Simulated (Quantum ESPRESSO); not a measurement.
# Se on Al(110), longbridge start, 2x2 cell: work function, bands and core levels, part 4 of 7

Aim: how the adsorbate changes the work function, the valence spectrum and the core levels in Se on Al(110), longbridge start, 2x2 cell.

Quantum ESPRESSO 7.5; DFT, PBE, plane waves, ultrasoft GBRV pseudopotentials, scalar-relativistic.

So far, work function, upper face (eV): step 3 (the clean face: planar potential) 3.95.

## 6. Self-consistent run

First the self-consistent run; potential, DOS and bands follow from it in later steps.

Input file scf.in:

```
&control
  calculation = 'scf'
  prefix = 'pes'
  outdir = './tmp'
  pseudo_dir = './pp'
  tprnfor = .true.
  tefield = .true.
  dipfield = .true.
/
&system
  ibrav = 0
  nat = 21
  ntyp = 2
  ecutwfc = 40.0
  ecutrho = 200.0
  occupations = 'smearing'
  nbnd = 60
  smearing = 'fd'
  degauss = 0.00367
  edir = 3
  emaxpos = 0.98
  eopreg = 0.04
  eamp = 0.0
/
&electrons
  conv_thr = 1.3e-07
  mixing_beta = 0.3
  electron_maxstep = 120
  mixing_mode = 'local-TF'
/
ATOMIC_SPECIES
Se 78.9710 se_pbe_v1.uspp.F.UPF
Al 26.9815 al_pbe_v1.uspp.F.UPF
CELL_PARAMETERS angstrom
 8.079999920 0.000000000 0.000000000
 0.000000000 5.713424500 0.000000000
 0.000000000 0.000000000 22.113424570
ATOMIC_POSITIONS crystal
Se 0.249452060 -0.000000000 0.688463360
Al 0.048909400 -0.000000000 0.606628100
Al 0.450786850 -0.000000000 0.606753520
Al 0.005184980 0.500000000 0.592289020
Al 0.495387460 0.500000000 0.592265800
Al 0.250097110 0.251832790 0.528774360
Al 0.750228410 0.239959880 0.539814570
Al 0.250097110 0.748167210 0.528774360
Al 0.750228410 0.760040120 0.539814570
Al 0.000000000 0.000000000 0.468345020
Al 0.500000000 0.000000000 0.468345020
Al 0.000000000 0.500000000 0.468345020
Al 0.500000000 0.500000000 0.468345020
Al 0.250000000 0.250000000 0.403752770
Al 0.750000000 0.250000000 0.403752770
Al 0.250000000 0.750000000 0.403752770
Al 0.750000000 0.750000000 0.403752770
Al 0.000000000 0.000000000 0.339160520
Al 0.500000000 0.000000000 0.339160520
Al 0.000000000 0.500000000 0.339160520
Al 0.500000000 0.500000000 0.339160520
K_POINTS automatic
6 8 1 0 0 0
```

The run is started by

```
$ OMP_NUM_THREADS=1 mpirun -n 4 pw.x -nk 4 -in scf.in > scf.out
```

The log of the run:

```text
[banner, memory and clock lines left out]
Program PWSCF v.7.5 starts

          URL

     Presently no symmetry can be used with electric field

     G-vector sticks info

     bravais-lattice index     =            0
     lattice parameter (alat)  =      15.2690  a.u.
     unit-cell volume          =    6889.0677 (a.u.)^3
     number of atoms/cell      =           21
     number of atomic types    =            2
     number of electrons       =        66.00
     number of Kohn-Sham states=           60
     kinetic-energy cutoff     =      40.0000  Ry
     charge density cutoff     =     200.0000  Ry
     scf convergence threshold =      1.3E-07
     mixing beta               =       0.3000
     number of iterations used =            8  local-TF  mixing
     Exchange-correlation= SLA  PW   PBE  PBE
                           (   1   4   3   4   0   0   0)

     celldm(1)=  15.268987  celldm(2)=   0.000000  celldm(3)=   0.000000
     celldm(4)=   0.000000  celldm(5)=   0.000000  celldm(6)=   0.000000

     crystal axes: (cart. coord. in units of alat)
               a(1) = (   1.000000   0.000000   0.000000 )
               a(2) = (   0.000000   0.707107   0.000000 )
               a(3) = (   0.000000   0.000000   2.736810 )

     reciprocal axes: (cart. coord. in units 2 pi/alat)
               b(1) = (  1.000000  0.000000  0.000000 )
               b(2) = (  0.000000  1.414213  0.000000 )
               b(3) = (  0.000000  0.000000  0.365389 )

     PseudoPot. # 1 for Se read from file:
     ./pp/se_pbe_v1.uspp.F.UPF
     Pseudo is Ultrasoft + core correction, Zval =  6.0
     Generated by new atomic code, or converted to UPF format
     Using radial grid of  877 points,  6 beta functions with:
                l(1) =   0
                l(2) =   0
                l(3) =   1
                l(4) =   1
                l(5) =   2
                l(6) =   2
     Q(r) pseudized with  8 coefficients,  rinner =    1.300   1.300   1.300
                                                       1.300   1.300

     PseudoPot. # 2 for Al read from file:
     ./pp/al_pbe_v1.uspp.F.UPF
     Pseudo is Ultrasoft + core correction, Zval =  3.0
     Generated by new atomic code, or converted to UPF format
     Using radial grid of  893 points,  3 beta functions with:
                l(1) =   0
                l(2) =   1
                l(3) =   2
     Q(r) pseudized with  8 coefficients,  rinner =    0.900   0.900   0.900
                                                       0.900   0.900

     atomic species   valence    mass     pseudopotential
     Se                6.00    78.97100     Se( 1.00)
     Al                3.00    26.98150     Al( 1.00)

     No symmetry found

   Cartesian axes

     site n.     atom                  positions (alat units)
         1        Se     tau(   1) = (   0.2494521   0.0000000   1.8841934  )
         2        Al     tau(   2) = (   0.0489094   0.0000000   1.6602258  )
         3        Al     tau(   3) = (   0.4507869   0.0000000   1.6605691  )
         4        Al     tau(   4) = (   0.0051850   0.3535535   1.6209825  )
         5        Al     tau(   5) = (   0.4953875   0.3535535   1.6209190  )
         6        Al     tau(   6) = (   0.2500971   0.1780727   1.4471550  )
         7        Al     tau(   7) = (   0.7502284   0.1696773   1.4773699  )
         8        Al     tau(   8) = (   0.2500971   0.5290343   1.4471550  )
         9        Al     tau(   9) = (   0.7502284   0.5374297   1.4773699  )
        10        Al     tau(  10) = (   0.0000000   0.0000000   1.2817713  )
        11        Al     tau(  11) = (   0.5000000   0.0000000   1.2817713  )
        12        Al     tau(  12) = (   0.0000000   0.3535535   1.2817713  )
        13        Al     tau(  13) = (   0.5000000   0.3535535   1.2817713  )
        14        Al     tau(  14) = (   0.2500000   0.1767767   1.1049946  )
        15        Al     tau(  15) = (   0.7500000   0.1767767   1.1049946  )
        16        Al     tau(  16) = (   0.2500000   0.5303302   1.1049946  )
        17        Al     tau(  17) = (   0.7500000   0.5303302   1.1049946  )
        18        Al     tau(  18) = (   0.0000000   0.0000000   0.9282179  )
        19        Al     tau(  19) = (   0.5000000   0.0000000   0.9282179  )
        20        Al     tau(  20) = (   0.0000000   0.3535535   0.9282179  )
        21        Al     tau(  21) = (   0.5000000   0.3535535   0.9282179  )

     number of k points=    26  Fermi-Dirac smearing, width (Ry)=  0.0037
                       cart. coord. in units 2pi/alat
        k(    1) = (   0.0000000   0.0000000   0.0000000), wk =   0.0416667
        k(    2) = (   0.0000000   0.1767766   0.0000000), wk =   0.0833333
        k(    3) = (   0.0000000   0.3535533   0.0000000), wk =   0.0833333
        k(    4) = (   0.0000000   0.5303299   0.0000000), wk =   0.0833333
        k(    5) = (   0.0000000  -0.7071066   0.0000000), wk =   0.0416667
        k(    6) = (   0.1666667   0.0000000   0.0000000), wk =   0.0833333
        k(    7) = (   0.1666667   0.1767766   0.0000000), wk =   0.0833333
        k(    8) = (   0.1666667   0.3535533   0.0000000), wk =   0.0833333
        k(    9) = (   0.1666667   0.5303299   0.0000000), wk =   0.0833333
        k(   10) = (   0.1666667  -0.7071066   0.0000000), wk =   0.0833333
        k(   11) = (   0.1666667  -0.5303299   0.0000000), wk =   0.0833333
        k(   12) = (   0.1666667  -0.3535533   0.0000000), wk =   0.0833333
        k(   13) = (   0.1666667  -0.1767766   0.0000000), wk =   0.0833333
        k(   14) = (   0.3333333   0.0000000   0.0000000), wk =   0.0833333
        k(   15) = (   0.3333333   0.1767766   0.0000000), wk =   0.0833333
        k(   16) = (   0.3333333   0.3535533   0.0000000), wk =   0.0833333
        k(   17) = (   0.3333333   0.5303299   0.0000000), wk =   0.0833333
        k(   18) = (   0.3333333  -0.7071066   0.0000000), wk =   0.0833333
        k(   19) = (   0.3333333  -0.5303299   0.0000000), wk =   0.0833333
        k(   20) = (   0.3333333  -0.3535533   0.0000000), wk =   0.0833333
        k(   21) = (   0.3333333  -0.1767766   0.0000000), wk =   0.0833333
        k(   22) = (  -0.5000000   0.0000000   0.0000000), wk =   0.0416667
        k(   23) = (  -0.5000000   0.1767766   0.0000000), wk =   0.0833333
        k(   24) = (  -0.5000000   0.3535533   0.0000000), wk =   0.0833333
        k(   25) = (  -0.5000000   0.5303299   0.0000000), wk =   0.0833333
        k(   26) = (  -0.5000000  -0.7071066   0.0000000), wk =   0.0416667

[...]
negative rho (up, down):  8.967E-04 0.000E+00

     Adding external electric field

     Computed dipole along edir(3) :
        Dipole               -0.4209 Ry au,         -1.0699 Debye
        Dipole field         -0.0008 Ry au,

        Potential amp.        0.0616 Ry
        Total length         40.1168 bohr

     End of self-consistent calculation

          k = 0.0000 0.0000 0.0000 ( 29423 PWs)   bands (ev):

   -12.5566 -10.6761  -8.9055  -8.5028  -8.3395  -7.0005  -6.5288  -6.3341
    -6.2493  -6.1897  -4.9535  -4.8490  -4.3333  -4.1932  -4.1314  -4.0418
    -3.8778  -3.7395  -3.4718  -3.3748  -2.6908  -2.6668  -2.6050  -2.5014
    -2.3910  -2.2317  -1.5387  -1.4953  -1.3122  -1.1358  -1.0715  -0.8334
    -0.7647  -0.5956   0.1121   0.3831   0.5190   0.6767   0.9343   1.0877
     1.1201   1.4560   1.6201   1.7467   1.7664   2.1287   2.2848   2.4313
     2.9167   3.0999   3.2411   3.2700   3.2881   3.5285   3.5695   3.8805
     3.9867   4.0956   4.1919   4.3413

          k = 0.0000 0.1768 0.0000 ( 29409 PWs)   bands (ev):

   -12.5541 -10.6066  -8.8382  -8.4334  -8.2700  -7.2720  -6.9326  -6.4517
    -6.2361  -5.5941  -5.1382  -5.0975  -4.9654  -4.8772  -3.9495  -3.7665
    -3.4450  -3.4173  -3.2829  -3.1811  -3.0241  -2.8442  -2.7749  -2.4261
    -2.1201  -1.6141  -1.5816  -1.4517  -1.1703  -1.0813  -0.7272  -0.7021
    -0.6416  -0.4168  -0.1996   0.0271   0.5750   0.7249   0.7841   0.9373
     0.9915   1.6406   1.8427   1.9035   2.1303   2.1931   2.2865   2.4289
     2.6490   2.8225   3.0616   3.3009   3.4925   3.6706   3.8282   3.8831
     4.0032   4.2294   4.3134   4.3989

          k = 0.0000 0.3536 0.0000 ( 29394 PWs)   bands (ev):

   -12.5482 -10.3978  -8.6391  -8.2254  -8.1631  -8.0609  -6.7312  -6.4878
    -6.2284  -6.0450  -6.0060  -5.8242  -4.7914  -4.4565  -4.3014  -3.8991
[...]
4.1330   4.1390   4.2205   4.4941

          k = 0.0000 0.5303 0.0000 ( 29488 PWs)   bands (ev):

[...]
3.8197   4.1297   4.1622   4.4532

          k = 0.0000-0.7071 0.0000 ( 29450 PWs)   bands (ev):

[...]
3.4382   3.6113   4.2074   4.5689

          k = 0.1667 0.0000 0.0000 ( 29409 PWs)   bands (ev):

[...]
4.1216   4.1444   4.2075   4.3775

          k = 0.1667 0.1768 0.0000 ( 29392 PWs)   bands (ev):

[...]
4.0959   4.2175   4.3446   4.4124

          k = 0.1667 0.3536 0.0000 ( 29429 PWs)   bands (ev):

[...]
3.8993   4.0535   4.1176   4.3395

          k = 0.1667 0.5303 0.0000 ( 29455 PWs)   bands (ev):

[...]
3.8934   4.2731   4.3564   4.5052

          k = 0.1667-0.7071 0.0000 ( 29522 PWs)   bands (ev):

[...]
3.8483   3.9654   4.4253   4.6523

          k = 0.1667-0.5303 0.0000 ( 29455 PWs)   bands (ev):

[...]
3.8934   4.2731   4.3564   4.5052

          k = 0.1667-0.3536 0.0000 ( 29429 PWs)   bands (ev):

[...]
3.8993   4.0535   4.1176   4.3395

          k = 0.1667-0.1768 0.0000 ( 29392 PWs)   bands (ev):

[...]
4.0959   4.2175   4.3446   4.4123

          k = 0.3333 0.0000 0.0000 ( 29397 PWs)   bands (ev):

[...]
4.5382   4.6017   4.6838   4.8017

          k = 0.3333 0.1768 0.0000 ( 29406 PWs)   bands (ev):

[...]
4.1178   4.3633   4.5337   4.6149

          k = 0.3333 0.3536 0.0000 ( 29434 PWs)   bands (ev):

[...]
3.9628   4.1226   4.1874   4.2949

          k = 0.3333 0.5303 0.0000 ( 29424 PWs)   bands (ev):

[...]
4.0247   4.1342   4.2479   4.4175

          k = 0.3333-0.7071 0.0000 ( 29440 PWs)   bands (ev):

[...]
4.2227   4.3299   4.3937   4.4847

          k = 0.3333-0.5303 0.0000 ( 29424 PWs)   bands (ev):

[...]
4.0247   4.1341   4.2479   4.4175

          k = 0.3333-0.3536 0.0000 ( 29434 PWs)   bands (ev):

[...]
3.9628   4.1226   4.1874   4.2950

          k = 0.3333-0.1768 0.0000 ( 29406 PWs)   bands (ev):

[...]
4.1178   4.3633   4.5337   4.6149

          k =-0.5000 0.0000 0.0000 ( 29414 PWs)   bands (ev):

[...]
4.3935   4.3941   4.6600   4.7019

          k =-0.5000 0.1768 0.0000 ( 29418 PWs)   bands (ev):

[...]
4.2340   4.3092   4.5609   4.6730

          k =-0.5000 0.3536 0.0000 ( 29402 PWs)   bands (ev):

[...]
4.0820   4.1271   4.4957   4.6191

          k =-0.5000 0.5303 0.0000 ( 29410 PWs)   bands (ev):

[...]
3.0883   3.0933   3.1442   3.1859   3.6755   3.6771   3.6914   3.8924
     4.0153   4.1060   4.6163   4.7080

          k =-0.5000-0.7071 0.0000 ( 29492 PWs)   bands (ev):

   -12.5390  -9.1827  -9.0732  -8.8953  -8.8222  -7.3655  -7.3297  -7.2617
    -7.0537  -5.1246  -5.0435  -5.0284  -4.7488  -4.5428  -4.4600  -4.4381
    -4.4363  -3.5901  -3.0162  -2.9851  -2.8604  -2.7974  -2.4836  -2.4422
    -1.8562  -1.3494  -1.0570  -0.8633  -0.7875  -0.6457  -0.5956  -0.2983
    -0.2270  -0.2179  -0.0418   0.0258   1.2362   1.3280   1.3618   1.3674
     1.5530   1.7321   1.7872   2.0184   2.5505   2.6714   2.7242   3.0621
     3.5906   3.6078   3.7273   3.7309   3.8927   3.9610   3.9978   4.0531
     4.0849   4.1301   4.1475   4.2160

     the Fermi energy is    -0.1690 ev

!    total energy              =    -177.43513019 Ry
     estimated scf accuracy    <       0.00000009 Ry
     smearing contrib. (-TS)   =      -0.00538207 Ry
     internal energy E=F+TS    =    -177.42974812 Ry

     The total energy is F=E-TS. E is the sum of the following terms:
     one-electron contribution =    -837.92683016 Ry
     hartree contribution      =     433.03857323 Ry
     xc contribution           =    -114.34453855 Ry
     ewald contribution        =     341.80272417 Ry
     electric field correction =       0.00032319 Ry

     convergence has been achieved in  18 iterations

     negative rho (up, down):  8.967E-04 0.000E+00

     Forces acting on atoms (cartesian axes, Ry/au):

     atom    1 type  1   force =     0.00023855   -0.00000001    0.00063753
     atom    2 type  2   force =    -0.00177735    0.00000000    0.00110720
     atom    3 type  2   force =     0.00160860    0.00000001    0.00134772
     atom    4 type  2   force =     0.00119696   -0.00000000    0.00067870
     atom    5 type  2   force =    -0.00150959   -0.00000001    0.00074412
     atom    6 type  2   force =    -0.00001985    0.00003574    0.00134624
     atom    7 type  2   force =    -0.00004053   -0.00062635    0.00098413
     atom    8 type  2   force =    -0.00001986   -0.00003573    0.00134626
     atom    9 type  2   force =    -0.00004054    0.00062636    0.00098414
     atom   10 type  2   force =    -0.00487503    0.00000001    0.00294371
     atom   11 type  2   force =     0.00512224    0.00000000    0.00305859
     atom   12 type  2   force =    -0.01353622   -0.00000001   -0.00787912
     atom   13 type  2   force =     0.01365149   -0.00000001   -0.00789398
     atom   14 type  2   force =    -0.00000341   -0.00321894   -0.01144697
     atom   15 type  2   force =     0.00001349    0.00390048   -0.00451908
     atom   16 type  2   force =    -0.00000340    0.00321894   -0.01144699
     atom   17 type  2   force =     0.00001350   -0.00390048   -0.00451908
     atom   18 type  2   force =     0.00197623    0.00000000    0.00727761
     atom   19 type  2   force =    -0.00197899   -0.00000000    0.00725865
     atom   20 type  2   force =    -0.00154120   -0.00000001    0.00899946
     atom   21 type  2   force =     0.00152491   -0.00000000    0.00899117

     Total force =     0.034877     Total SCF correction =     0.000228

     XML data file, charge density, pseudopotentials, collected wavefunctions

                                        0.00s GPU  (     687 calls)
```

Run time: 10 min. Hardware: 4 MPI ranks of Arm Neoverse V1, shared host; 42 min of CPU time.

This step gave:

* free energy: -2414.1279 eV
* Fermi energy: -0.1690 eV

## 7. Planar potential and vacuum level

pp.x writes the bare plus Hartree potential and average.x takes its planar mean, whose flat part in the vacuum is the vacuum level.

Input file pp.in:

```
&inputpp
  prefix = 'pes'
  outdir = './tmp'
  filplot = 'v.dat'
  plot_num = 11
/
```

Input file average.in:

```
1
v.dat
1.0
400
3
3.779
```

The run is started by

```
$ OMP_NUM_THREADS=1 pp.x -in pp.in > pp.out
$ OMP_NUM_THREADS=1 average.x < average.in > average.out
```

The log of the run:

```text
[banner, memory and clock lines left out]
Program POST-PROC v.7.5 starts

          URL

     ./tmp/pes.save/

     IMPORTANT: XC functional enforced from input :
     Exchange-correlation= PBE
                           (   1   4   3   4   0   0   0)
     Any further DFT definition will be discarded
     Please, verify this is what you really want

     G-vector sticks info

     negative rho (up, down):  8.967E-04 0.000E+00

     Adding external electric field

     Computed dipole along edir(3) :
        Dipole               -0.4209 Ry au,         -1.0699 Debye
        Dipole field         -0.0008 Ry au,

        Potential amp.        0.0616 Ry
        Total length         40.1168 bohr

     Calling punch_plot, plot_num =  11

     Adding external electric field

     Computed dipole along edir(3) :
        Dipole               -0.4209 Ry au,         -1.0699 Debye
        Dipole field         -0.0008 Ry au,

        Potential amp.        0.0616 Ry
        Total length         40.1168 bohr

     Writing data to file  v.dat
     Message from routine chdens:
     namelist plot not found or invalid, exiting
```

It took 3.9 s on 1 MPI rank.

Numbers from this step:

* work function, upper face: 4.936 eV
* work function, lower face: 4.063 eV

The planar mean, electrostatic potential oscillates, so the rows of the table below give means over windows of 1.47 Å about each position, cut where the curve ends. Its maxima inside the range that stand out by 2 % of the span (Å: eV): 8.2: -5.19, 9.6: -5.27, 11.1: -5.04, 12.5: -5.26, 14.5: 1.66, 21.6: 4.94. Its minima: 7.6: -7.94, 9.0: -8.37, 10.3: -8.42, 11.8: -8.04, 13.2: -7.47, 15.1: 0.192.

From the Fermi level. The planar mean, electrostatic potential by z; means over each step:

| z (Å) | planar mean, electrostatic potential (eV) |
| --- | --- |
| 0.73 | 4.13 |
| 2.21 | 4.06 |
| 3.68 | 4.06 |
| 5.15 | 3.89 |
| 6.62 | -0.449 |
| 8.09 | -6.70 |
| 9.55 | -6.89 |
| 11.03 | -6.67 |
| 12.50 | -6.59 |
| 13.97 | -2.02 |
| 15.44 | 1.65 |
| 16.91 | 4.77 |
| 18.38 | 4.93 |
| 19.85 | 4.94 |
| 21.32 | 4.89 |

(Continued in part 5 of 7.)

[Logs are printed without paths, hosts, clocks, repeated set-up lines and the standing remarks that a program may print on its own settings, such as how far it seeks lower states.]

[Hosts, paths, dates, database ids (printed as entryN), source tags and the programs' standing remarks are cut or masked in the printed files.]

[Maps of the electrostatic potential energy from the unnamed code leave out the sawtooth potential of an applied field or a dipole correction, so their vacuum need not be flat; work functions include it.]
